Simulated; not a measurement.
# Simulated STM of Pt(111)-(√3×√3)R30°-Mn, top site, part 2 of 3

Wanted: filled- and empty-state images of Pt(111)-(√3×√3)R30°-Mn, top site.

Plane-wave DFT, PBE, built-in PAW (the session's first sound run).

So far, work function, upper face (eV): step 2 (relaxing the slab) 3.29.

### Step 3. Images and spectra

This step: plane-wave DFT, PBE, built-in PAW; Tersoff-Hamann images.

In the Tersoff-Hamann model the current follows the density of the states between the Fermi level and the bias, at the tip's place. That density is a faint tail, so the mesh is dense, empty bands are added and converged tightly, and narrow windows give the spectrum.

input.yaml

```yaml
crystal:
  lattice:
    - [4.8009998959, 0.0, 0.0]
    - [2.4004999479, 4.1577878734, 0.0]
    - [0.0, 0.0, 26.5940998981]
  atoms:
    - { symbol: Pt, position: [0.0, 0.0, 0.3196197665] }
    - { symbol: Pt, position: [0.3333333333, 0.3333333333, 0.3196197665] }
    - { symbol: Pt, position: [0.6666666667, 0.6666666667, 0.3196197665] }
    - { symbol: Pt, position: [0.0, 0.66666667, 0.4047218404] }
    - { symbol: Pt, position: [0.33333333, 0.0, 0.4047218404] }
    - { symbol: Pt, position: [0.66666667, 0.33333333, 0.4047218404] }
    - { symbol: Pt, position: [0.0, 0.3439990401, 0.4929417359] }
    - { symbol: Pt, position: [0.3439990401, 0.6560009599, 0.4929417359] }
    - { symbol: Pt, position: [0.6560009599, 0.0, 0.4929417359] }
    - { symbol: Pt, position: [0.0, 0.0, 0.5708428789] }
    - { symbol: Pt, position: [0.3333333333, 0.3333333333, 0.6039731695] }
    - { symbol: Pt, position: [0.6666666667, 0.6666666667, 0.6039731695] }
    - { symbol: Mn, position: [0.0, 0.0, 0.6592075708], spin: 3.5 }
magnetization:
  spin_polarized: true
kpoints:
  mp_grid: { grid: [18, 18, 1] }
hamiltonian:
  xc: pbe
scf:
  occupations: { method: fermi_dirac, width: 0.05 }
  convergence: { dr2_threshold: 1.0e-09 }
  n_extra_bands: 26
efield:
  axis: 3
  dipole_correction: true
  ramp_position: 0.97
  ramp_width: 0.06
output:
  band_densities:
    - { e_range: [-0.1, 0] }
    - { e_range: [-0.5, 0] }
    - { e_range: [-1.0, 0] }
    - { e_range: [0, 0.1] }
    - { e_range: [0, 0.5] }
    - { e_range: [0, 1.0] }
    - { e_range: [-2.0, -1.8] }
    - { e_range: [-1.8, -1.6] }
    - { e_range: [-1.6, -1.4] }
    - { e_range: [-1.4, -1.2] }
    - { e_range: [-1.2, -1.0] }
    - { e_range: [-1.0, -0.8] }
    - { e_range: [-0.8, -0.6] }
    - { e_range: [-0.6, -0.4] }
    - { e_range: [-0.4, -0.2] }
    - { e_range: [-0.2, 0.0] }
    - { e_range: [0.0, 0.2] }
    - { e_range: [0.2, 0.4] }
    - { e_range: [0.4, 0.6] }
    - { e_range: [0.6, 0.8] }
    - { e_range: [0.8, 1.0] }
    - { e_range: [1.0, 1.2] }
    - { e_range: [1.2, 1.4] }
    - { e_range: [1.4, 1.6] }
    - { e_range: [1.6, 1.8] }
    - { e_range: [1.8, 2.0] }
  band_residual_tolerance: 0.0001
  dos: { projected: true, e_range: [-5, 4] }
  write_potential: true
  write_density: true
  volumetric_format: npy
```

Run with:

```sh
> dft run input.yaml --threads 4 --pin off --max-ram 12288MiB --backend cpu --events-out ev --progress --plain --runs-dir out
```

Numbers of over 12 decimals in the logs are rounded to 6 here.

Output:

```text
[...]
Crystal: 13 atoms, lattice volume = 530.859 Å³
Basis set: ecut = 420 eV, 10241 PW (Γ)
Bands: 142, of which v1, the nominal top of the filled ones, is band 116 counted from 1 (115 counted from 0)
Symmetry: 6 space group operations
k-points: 37 of 324 (time reversal used)
[...]
Starting moments: Σ|m| = 3.5 μB on 1 of 13 sites
[...]
SCF iter   1: F=—  HF=-154174.655793 eV  |F-HF|=—  |Δ(HF+E_count)|=         —  Δρ=3.56e-2 (↑3.56e-2 ↓3.08e-2)  dr2=2.53e1  dr2_m=1.59e0  M=4.758 μB ∫|m|=4.897 μB  β_m=0.83  ethr=3.10e-3  p=-0.000 e·Å  D=-9.00e-8 V/Å  ΔV_dip=0.00 eV  dr2_dipole=1.07e0  V_vac-E_F(+/−)=4.77/4.77 eV  ⟨swp⟩=7.1  Hψ=41393  notcnv=0  defer=364
[...]
SCF iter  19: F=-154170.565724 eV  HF=-154170.565724 eV  |F-HF|=1.75e-10  |Δ(HF+E_count)|=  2.33e-10  Δρ=1.21e-7 (↑1.21e-7 ↓1.10e-7)  dr2=3.16e-10  dr2_m=4.65e-11  M=4.882 μB ∫|m|=5.308 μB  ethr=1.00e-12  p=0.268 e·Å  D=9.14e-2 V/Å  ΔV_dip=-2.43 eV  dr2_dipole=9.24e-13  V_vac-E_F(+/−)=3.30/5.73 eV  ⟨swp⟩=16.9  Hψ=39267  notcnv=0
SCF 1 converged in 19 iterations: F = -154170.565724 eV  dr2 = 3.16e-10
[...]
SCF converged after 19 iterations
Magnetization: 4.8823 μB (117.9412 up, 113.0588 down)
Absolute magnetization: 5.3113 μB (∫|ρ↑−ρ↓|, with the PAW one-centre terms)
[...]
Per-site moments (μB) at R_I (Å): [(-0.017625, 1.143392), (-0.00839213, 1.143392), (-0.00839213, 1.143392), (-0.015746, 1.143392), (-0.015746, 1.143392), (-0.015746, 1.143392), (-0.00326273, 1.092897), (-0.00326273, 1.092897), (-0.00326273, 1.092897), (0.160248, 0.969367), (0.131565, 1.143392), (0.131565, 1.143392), (4.014548, 0.969367)]
Free energy (F): -154170.565724 eV
[...]
Internal energy: -154170.393157 eV  (E = F + TS)
E sigma→0 (E₀):  -154170.479440 eV
Entropy (-TS):   -0.172567 eV (-13.274 meV/atom)
Fermi energy:    5.495863 eV
Dipole field:    D = 0.091426 V/Å  (p = 0.268218 e·Å, saw-weighted, corrected)
Work function:   Φ+ = 3.3016 eV   Φ− = 5.7330 eV
[...]
--- Band table (eV; the first three rows and the last of 74) ---
  k-point 0 ↑: bands = [... 112 lower, 4.7668, 5.0927, 5.0927, 5.1078, 5.1307, 5.3447, 5.3447, 5.5355, ... 22 higher]
  k-point 1 ↑: bands = [... 112 lower, 4.8617, 5.0530, 5.0677, 5.1403, 5.1690, 5.1981, 5.3707, 5.4925, ... 22 higher]
  k-point 2 ↑: bands = [... 112 lower, 4.8582, 4.9886, 5.0482, 5.1196, 5.2423, 5.2838, 5.4202, 5.5662, ... 22 higher]
  k-point 36 ↓: bands = [... 112 lower, 5.1735, 5.1735, 5.4029, 5.4219, 5.4682, 5.4682, 5.4776, 6.0897, ... 22 higher]
--- Band densities, each state counted as filled ---
  window                                       electrons  max residual (eV)  cut levels
  e_range: [-0.1, 0]                 1.061728 + 0.845679             1.6e-6           0
  e_range: [-0.5, 0]                 5.774691 + 5.182099             1.7e-6           0
  e_range: [-1, 0]                 11.092593 + 10.216049             2.3e-6           0
  e_range: [0, 0.1]                  1.033951 + 1.111111             1.3e-5           0
  e_range: [0, 0.5]                  3.490741 + 3.416667             1.8e-5           0
  e_range: [0, 1]                    4.808642 + 4.623457             5.0e-5           0
  e_range: [-2, -1.8]                1.490741 + 2.077160             1.6e-6           0
  e_range: [-1.8, -1.6]              2.126543 + 2.101852             1.7e-6           0
  e_range: [-1.6, -1.4]              2.101852 + 2.145062             2.2e-6           0
  e_range: [-1.4, -1.2]              2.206790 + 2.277778             2.0e-6           0
  e_range: [-1.2, -1]                2.086420 + 2.000000             1.9e-6           0
  e_range: [-1, -0.8]                1.996914 + 2.200617             1.7e-6           0
  e_range: [-0.8, -0.6]              2.441358 + 1.916667             2.3e-6           0
  e_range: [-0.6, -0.4]              2.043210 + 1.969136             1.8e-6           0
  e_range: [-0.4, -0.2]              2.296296 + 1.972222             1.7e-6           0
  e_range: [-0.2, 0]                 2.314815 + 2.157407             1.6e-6           0
  e_range: [0, 0.2]                  1.972222 + 1.981481             1.3e-5           0
  e_range: [0.2, 0.4]                1.277778 + 1.185185             1.6e-5           0
  e_range: [0.4, 0.6]                0.540123 + 0.419753             4.6e-5           0
  e_range: [0.6, 0.8]                0.583333 + 0.759259             3.3e-5           0
  e_range: [0.8, 1]                  0.435185 + 0.277778             5.0e-5           0
  e_range: [1, 1.2]                  0.333333 + 0.722222             4.4e-5           0
  e_range: [1.2, 1.4]                0.601852 + 1.302469             4.2e-5           0
  e_range: [1.4, 1.6]                0.416667 + 1.848765             3.4e-5           0
  e_range: [1.6, 1.8]                0.518519 + 1.682099             2.8e-5           0
  e_range: [1.8, 2]                  0.537037 + 0.777778             3.2e-5           0
```

The job ended after 7.1 min (4 threads of Arm Neoverse V1, shared host; peak memory 5.6 GiB; 28 min of CPU time).

This step gave:

| Property | Result |
| --- | --- |
| energy at zero smearing | -154170.4794 eV |
| total moment | 4.882 μB |
| work function, upper face | 3.302 eV |
| work function, lower face | 5.733 eV |
| dipole along the normal | 0.2682 e·Å |
| decay constant at -0.1 V | 0.9856 Å⁻¹ |
| decay constant at -0.5 V | 0.9890 Å⁻¹ |
| decay constant at -1 V | 1.008 Å⁻¹ |
| decay constant at +0.1 V | 0.9358 Å⁻¹ |
| decay constant at +0.5 V | 0.8831 Å⁻¹ |
| decay constant at +1 V | 0.8740 Å⁻¹ |
| step between the vacuum levels | -2.431 eV |

Tip height over the top atom over a1 and a2. Constant current at the density 3.476e-05 e/Å^3, sample bias -0.1 V, tip polarisation 0.4 along the up spin.

Ten even steps from '0' (1.88 Å) to '9' (2.94 Å):
```
999987642112467899
999987653212356789
899887653211235678
888887653210123567
677776653210012356
566666543210001234
345555432210000122
223333322111111111
112222221112222221
211111111122333332
322100001223455554
543210001234566666
665321001235667777
876532101235678888
887653211235678899
998765321235678999
999876421124678999
999886532123568899
```
Columns: a1 from 0 to 0.944; rows upwards: a2 from 0 to 0.944.

Tip height over the top atom over a1 and a2. Constant current at the density 1.981e-06 e/Å^3, sample bias -0.1 V, tip polarisation 0.4 along the up spin.

Ten even steps from '0' (3.76 Å) to '9' (4.26 Å):
```
999876532112356789
999887542111245788
888877543111134577
778776543100013456
667766543100001345
455555432100000123
334444332110000112
222333222111000111
111111111111111111
211100011122233322
321100001123344443
432100000123455555
654310000134566776
765431000134567787
877543111134577888
988754211124578899
998765321123567899
999876432123467899
```
Columns: a1 from 0 to 0.944; rows upwards: a2 from 0 to 0.944.

Tip height over the top atom over a1 and a2. Constant current at the density 2.236e-04 e/Å^3, sample bias -0.5 V.

Ten even steps from '0' (2.12 Å) to '9' (2.89 Å):
```
999876531111346789
999876532101235678
888876542100124567
777776542100012456
566665432100001235
455554432100000123
233443321100000011
112222211100000001
111111111111111111
110000000111222221
211000000112334433
432100000123455554
543210000123556666
765421000124567777
876542100124567888
987653210123567899
998765311113467899
999875421112457899
```
Columns: a1 from 0 to 0.944; rows upwards: a2 from 0 to 0.944.

Tip height over the top atom over a1 and a2. Constant current at the density 5.389e-04 e/Å^3, sample bias -1 V, tip polarisation 0.4 along the up spin.

Ten even steps from '_' (2.06 Å) to '@' (2.92 Å):
```
@@@@@@%%##**++--........--++**##%%@@
@@@@@@%%%%**++--::..__..::--++**%%%%
%%%%%%%%##**++==::..____..::==++**##
####%%####**++==::..______..::==++**
************++--::..________..::--++
==++++++++++==--::..__________..::--
::----====----::....____________....
....::::::::::......______________..
__................__................
....______________......::::::::::..
::....____________....::----====----
==--::..__________..::--==++++++++++
**++--::..________..::--++**********
##**++==::..______..::==++**####%%##
%%##**++==::..____..::==++**##%%%%%%
@@%%%%**++--::..__..::--++**%%%%@@@@
@@@@%%##**++--........--++**##%%@@@@
@@@@@@%%##**==::..__..::==**##%%@@@@
```
Columns: a1 from 0 to 0.944; rows upwards: a2 from 0 to 0.944.

Density over a1 and a2. Constant height 4 Å over the top atom, sample bias -1 V, tip polarisation 0.4 along the up spin.

Ten even steps from '0' (2.13 × 1e-5 e/Å³) to '9' (4.61 × 1e-5 e/Å³):
```
999764321001234679
898765321000123567
777765321000012356
566654321000001234
445544321000000123
233333221000000012
122222211000000001
111111111000000000
000000000000000000
100000000011111111
110000000011222222
221000000012233333
432100000012344554
543210000012345666
765321000012356777
876532100012356789
997643210012346799
998754211011245789
```
Columns: a1 from 0 to 0.944; rows upwards: a2 from 0 to 0.944.

Local density of states 4 A over the top atom against energy, zero at the Fermi level; values in e/(Å³ eV):

```csv
energy (eV),mean over the cell,over Mn (atom 13)
-1.90,5.4e-6,4.8e-6
-1.70,1.4e-5,1.4e-5
-1.50,7.2e-6,8.1e-6
-1.30,5.8e-6,7.6e-6
-1.10,8.1e-6,1.2e-5
-0.90,1.8e-5,2.9e-5
-0.70,2.8e-5,4.4e-5
-0.50,1.8e-5,3.0e-5
-0.30,2.8e-5,4.1e-5
-0.10,2.5e-5,4.0e-5
-0.05,1.6e-5,2.8e-5
0.05,3.6e-5,5.6e-5
0.10,3.4e-5,5.0e-5
0.30,6.1e-5,8.6e-5
0.50,8.9e-5,1.4e-4
0.70,1.5e-4,2.5e-4
0.90,1.4e-4,2.4e-4
1.10,2.0e-4,2.7e-4
1.30,7.0e-4,0.00108
1.50,6.4e-4,9.5e-4
1.70,9.1e-4,0.00127
1.90,8.5e-4,0.00126
```

Table of spin polarisation of the vacuum states at 4 A by energy, zero at the Fermi level:

```csv
energy (eV),mean over the cell,over Mn (atom 13)
-1.90,0.112,0.183
-1.70,0.421,0.487
-1.50,0.0696,0.290
-1.30,0.336,0.516
-1.10,0.601,0.706
-0.90,0.586,0.667
-0.70,0.699,0.768
-0.50,0.353,0.520
-0.30,0.514,0.592
-0.10,0.549,0.612
-0.05,0.626,0.634
0.05,0.548,0.636
0.10,0.609,0.696
0.30,0.618,0.720
0.50,0.708,0.796
0.70,0.668,0.780
0.90,0.937,0.942
1.10,0.734,0.773
1.30,0.123,0.344
1.50,-0.223,0.0708
1.70,0.591,0.590
1.90,0.223,0.283
```

States from 0 to 0.1 eV. Table of planar mean of the window's density by height over the top atom:

```csv
height over the top atom (Å),planar mean of the window's density (e/Å³)
1.50,2.8e-4
1.75,1.9e-4
2.00,1.3e-4
2.25,8.4e-5
2.50,5.5e-5
2.75,3.6e-5
3.00,2.3e-5
3.25,1.5e-5
3.50,9.2e-6
3.75,5.8e-6
4.00,3.6e-6
4.25,2.3e-6
4.50,1.4e-6
4.75,8.8e-7
5.00,5.4e-7
5.25,3.3e-7
5.50,2.1e-7
5.75,1.3e-7
6.00,7.8e-8
6.25,4.8e-8
6.50,2.9e-8
6.75,1.8e-8
7.00,1.1e-8
7.25,6.7e-9
```

Projected DOS per atom over height of the atomic layer and energy from the Fermi level. Layers: Pt3 Pt3 Pt3 Pt Pt2 Mn from below.

Ten even steps from '_' (0.09 states/eV) to '@' (5.34 states/eV), each cell a mean:
```
____________
____________
____________
____________
__________..
__________@@
__________##
____________
..__________
::--::..::__
------..::__
::::::::**..
--::::--==__
--::------..
::..::::==::
::..::::==**
==----..==**
--::--..----
----::::::..
::::----..__
..::::==..__
....::++::__
```
Columns: height of the atomic layer (Å) from 8.5 to 17.5 (not evenly spaced); rows upwards: energy from the Fermi level (eV) from -4.97 to 3.92.

Spin density in the ca plane at fractional y = 0.000, with atoms of Pt and Mn within 0.2 Å of it.

Values in e/Å³, 7 rows by 16 columns, each cell a mean:
```
0.0 0.0 0.0 0.0 0.0 0.0 0.1 0.0 1.5 1.1 0.0 0.0 0.0 0.0 0.0 0.0
0.0 0.0 0.0 0.0 0.0 0.0 0.0 0.0 0.1 0.1 0.0 0.0 0.0 0.0 0.0 0.0
0.0 0.0 0.0 0.0 0.0 0.0 0.0 0.0 0.0 0.0 0.0 0.0 0.0 0.0 0.0 0.0
0.0 0.0 0.0 0.0 0.0 0.0 0.0 0.0 0.0 0.0 0.0 0.0 0.0 0.0 0.0 0.0
0.0 0.0 0.0 0.0 0.0 0.0 0.0 0.0 0.0 0.0 0.0 0.0 0.0 0.0 0.0 0.0
0.0 0.0 0.0 0.0 0.0 0.0 0.0 0.0 0.2 0.2 0.0 0.0 0.0 0.0 0.0 0.0
0.0 0.0 0.0 0.0 0.0 0.0 0.1 0.0 2.5 1.6 0.0 0.0 0.0 0.0 0.0 0.0
```
Columns run along c (16.0 Å, from fractional 0.33 to 0.93 of the cell), rows up along a (4.8 Å). Atoms in or near the plane, at fractional coordinates: Pt at (0.40, 0.33), Pt at (0.49, 0.66), Pt at (0.57, 0.00), Mn at (0.66, 0.00).

Band density in the ca plane at fractional y = 0.000, with atoms of Pt and Mn within 0.2 Å of it.

Ten steps, logarithmic in the rise over the least value, from '0' (0.000 Å⁻³) to '9' (0.081 Å⁻³), each cell a mean:
```
98621110001222126776423565311000000000000000
77411221013454325765321232210000000000000000
54201221025777532332111121110000000000000000
21001111147988742111111111100000000000000000
11001111147889852001110000000000000000000000
21013455336888742011110000000000000000000000
21146798523566431011110000000000000000000000
11269999631232210011100000000000000000000000
11258999731111100111100000000000000000000000
32148989731111111232111111100000000000000000
76337876521121123555321222110000000000000000
98523432211111125676422343211000000000000000
99620110000111125775423676311000000000000000
```
Columns run along c (16.0 Å, from fractional 0.33 to 0.93 of the cell), rows up along a (4.8 Å). Atoms in or near the plane, at fractional coordinates: Pt at (0.40, 0.33), Pt at (0.49, 0.66), Pt at (0.57, 0.00), Mn at (0.66, 0.00).

Band density in the ca plane at fractional y = 0.000, with atoms of Pt and Mn within 0.2 Å of it.

Ten steps, logarithmic in the rise over the least value, from '0' (0.00 Å⁻³) to '9' (0.43 Å⁻³), each cell a mean:
```
99731211101222147877634776431000000000000000
87511222113555325775422343221000000000000000
54211222136887533443211222110000000000000000
21101111158998752211111111100000000000000000
11001121158999863111111110000000000000000000
21123454336888752111211100000000000000000000
21146787523676531011111100000000000000000000
11258998631233221011111110000000000000000000
11258998631111111111111111000000000000000000
32148988631121112332211121110000000000000000
75336876421222124565322232211000000000000000
88623443211222136776533565321000000000000000
99730111001111158877635888531100000000000000
```
Columns run along c (16.0 Å, from fractional 0.33 to 0.93 of the cell), rows up along a (4.8 Å). Atoms in or near the plane, at fractional coordinates: Pt at (0.40, 0.33), Pt at (0.49, 0.66), Pt at (0.57, 0.00), Mn at (0.66, 0.00).

By hand: a state at energy E under a flat barrier decays with κ = 0.512 √(barrier in eV) Å⁻¹. For the window at +0.1 V the mean barrier is 3.30 − (+0.05) = 3.25 eV, so κ = 0.92 Å⁻¹ for states at the zone centre; the fit gives 0.94 Å⁻¹. The two agree.

Over the biases and setpoints the corrugation runs from 0.34 to 1.2 Å.

(Part 2 of 3 ends here.)

[Logs are printed without paths, hosts, clocks, repeated set-up lines and the standing remarks that a program may print on its own settings, such as how far it seeks lower states.]

[Hosts, paths, dates, database ids (printed as entryN), source tags and the programs' standing remarks are cut or masked in the printed files.]
